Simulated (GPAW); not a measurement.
## TiSi2N4 monolayer: dipole along the normal against field, fitted and tested on a withheld row

System: TiSi2N4 monolayer, 4 N, 2 Si and 1 Ti in the cell. Cell as run: a = 2.909, b = 2.909, c = 20.959 Å, angles 90.0, 90.0, 120.0°, 7 atoms. From the study “Screening of a field by TiSi2N4 monolayer”.

Method: GPAW, PAW setups; layer in a repeated cell with vacuum, relaxation of atoms and in-plane cell; induced dipole against applied field (GPAW 26.7.0). Settings shared by all rows: cutoff 500 eV. The levels nearest the Fermi level on the mesh lie 1.37 eV apart, so the slab is gapped there: the smearing puts the Fermi level inside the gap, and from either face the ionisation energy is the work function plus 0.63 eV. Both are Kohn-Sham levels on the mesh, and semilocal gaps are too small, so the affinity tends to come out too large and the ionisation energy too small. The layer's cell and atoms come from the relaxation; spin-orbit coupling and temperature are left out.

Computed values, one withheld:

| field (V/Å) | dipole along the normal (e·Å) |
| --- | --- |
| -0.2 | ? |
| -0.1 | -0.0322 |
| -0.05 | -0.0161 |
| 0 | 0.0001 |
| 0.05 | 0.0161 |
| 0.1 | 0.0322 |
| 0.2 | 0.0645 |
| 0.3 | 0.0968 |

Q: What dipole along the normal should the row at field = -0.2 V/Å hold? Fit a suitable law to the other rows.

**Law.** In a weak field the induced dipole is proportional to the field, so the points should lie on a straight line whose intercept is the permanent dipole. In symbols, p = c0 + c1 F, with dipole along the normal in e·Å.

**Fit.** Least squares on 7 rows: the means are 0.0714286 for F and 0.0230571 for the value; the sums about the means are Sxx = 0.119286 and Sxy = 0.0384614. So c1 = Sxy/Sxx = 0.322431 and c0 = 0.0230571 − c1 × 0.0714286 = 2.6347e-5.

| field (V/Å) | computed | fit | computed − fit |
| --- | --- | --- | --- |
| -0.1 | -0.0322 | -0.03222 | 0.00002 |
| -0.05 | -0.0161 | -0.01610 | 0.00000 |
| 0 | 0.0001 | 0.00003 | 0.00007 |
| 0.05 | 0.0161 | 0.01615 | -0.00005 |
| 0.1 | 0.0322 | 0.03227 | -0.00007 |
| 0.2 | 0.0645 | 0.06451 | -0.00001 |
| 0.3 | 0.0968 | 0.09676 | 0.00004 |

The slope, 0.322 e Å²/V, is the response of the cell; times 14.40 eV Å it is a polarisability volume α of 4.64 Å³. Over the cell's area of 7.33 Å², 4πα/A = 7.96 Å, which in a slab model is d (1 − 1/ε).

**Prediction.** At field = -0.2 V/Å the law predicts -0.06446 e·Å. The computed value is -0.0645 e·Å, within one unit of its last digit of the prediction. The row lies beyond the fitted rows, so this is an extrapolation. The miss is of the size of the rounding of the printed values.

Wall times in the study that this comes from, which may hold more runs than are used here (GPAW, whole script, PBE, TiSi2N4, 7 atoms, k-mesh 12×12, cutoff 500 eV): 8 runs, 61 s to 3.9 min each, on 1 thread of Arm Neoverse V1, shared host.

[Hosts, paths, dates, database ids (printed as entryN), source tags and the programs' standing remarks are cut or masked in the printed files.]
